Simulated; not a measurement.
Planning a run of the program on HgTe (end member in the same supercell) (F-43m). The input:

```yaml
crystal:
  lattice:
    - [0.0, 6.4358242727, -6.4358242727]
    - [6.4358242727, 6.4358242727, 0.0]
    - [6.4358242727, 0.0, -6.4358242727]
  atoms:
    - { symbol: Hg, position: [0.0, 0.0, 0.0] }
    - { symbol: Hg, position: [0.0, 0.5, 0.0] }
    - { symbol: Hg, position: [0.5, 0.5, 0.0] }
    - { symbol: Hg, position: [0.5, 0.0, 0.0] }
    - { symbol: Hg, position: [0.0, 0.5, 0.5] }
    - { symbol: Hg, position: [0.0, 0.0, 0.5] }
    - { symbol: Hg, position: [0.5, 0.0, 0.5] }
    - { symbol: Hg, position: [0.5, 0.5, 0.5] }
    - { symbol: Te, position: [0.875, 0.375, 0.875] }
    - { symbol: Te, position: [0.875, 0.875, 0.875] }
    - { symbol: Te, position: [0.375, 0.875, 0.875] }
    - { symbol: Te, position: [0.375, 0.375, 0.875] }
    - { symbol: Te, position: [0.875, 0.875, 0.375] }
    - { symbol: Te, position: [0.875, 0.375, 0.375] }
    - { symbol: Te, position: [0.375, 0.375, 0.375] }
    - { symbol: Te, position: [0.375, 0.875, 0.375] }
kpoints:
  mp_grid: { grid: [4, 4, 4] }
  band_path:
    path:
      - [[0.0, 0.0, 0.0], [0.5, 0.0, 0.0]]
      - [[0.0, 0.5, 0.0], [0.0, 0.0, 0.0], [0.0, 0.0, 0.5]]
      - [[0.5, 0.5, 0.5], [0.0, 0.0, 0.0]]
    npoints: 10
hamiltonian:
  xc: lda
  pseudopotentials: { kind: paw, paw: { folder: soft_1 }, xc_functional: pbe }
scf:
  occupations: { method: fermi_dirac, width: 0.02 }
  n_extra_bands: 9
output:
  eigenvalues: true
  write_density: true
  write_potential: true
  elf: true
  volumetric_format: npy
```

```sh
dft run input.yaml --threads 4 --pin off --max-ram 17510MiB --backend cpu --events-out ev --progress --plain --runs-dir out
```

**Question.** Estimate wall time and host memory on 4 threads of Arm Neoverse V1, shared host.

It took 90 s; on shared hardware allow 45 s to 3 min. Peak host memory was 3.2 GiB. The sizes that set the cost: 10417 plane waves a state, 8 irreducible k points and 8 SCF cycles.

[Paths, hosts, dates, memory and timing lines, banners, echoed tables and standing remarks are left out of the program output.]

[Logs are printed without paths, hosts, clocks, repeated set-up lines and the standing remarks that a program may print on its own settings, such as how far it seeks lower states.]

[Runs of the session that timed out or met a known fault of the program may be left out.]

[Cells called generated may have been cut or substituted from an entry of the Crystallography Open Database or the Materials Project.]

[Hosts, paths, dates, database ids (printed as entryN), source tags and the programs' standing remarks are cut or masked in the printed files.]
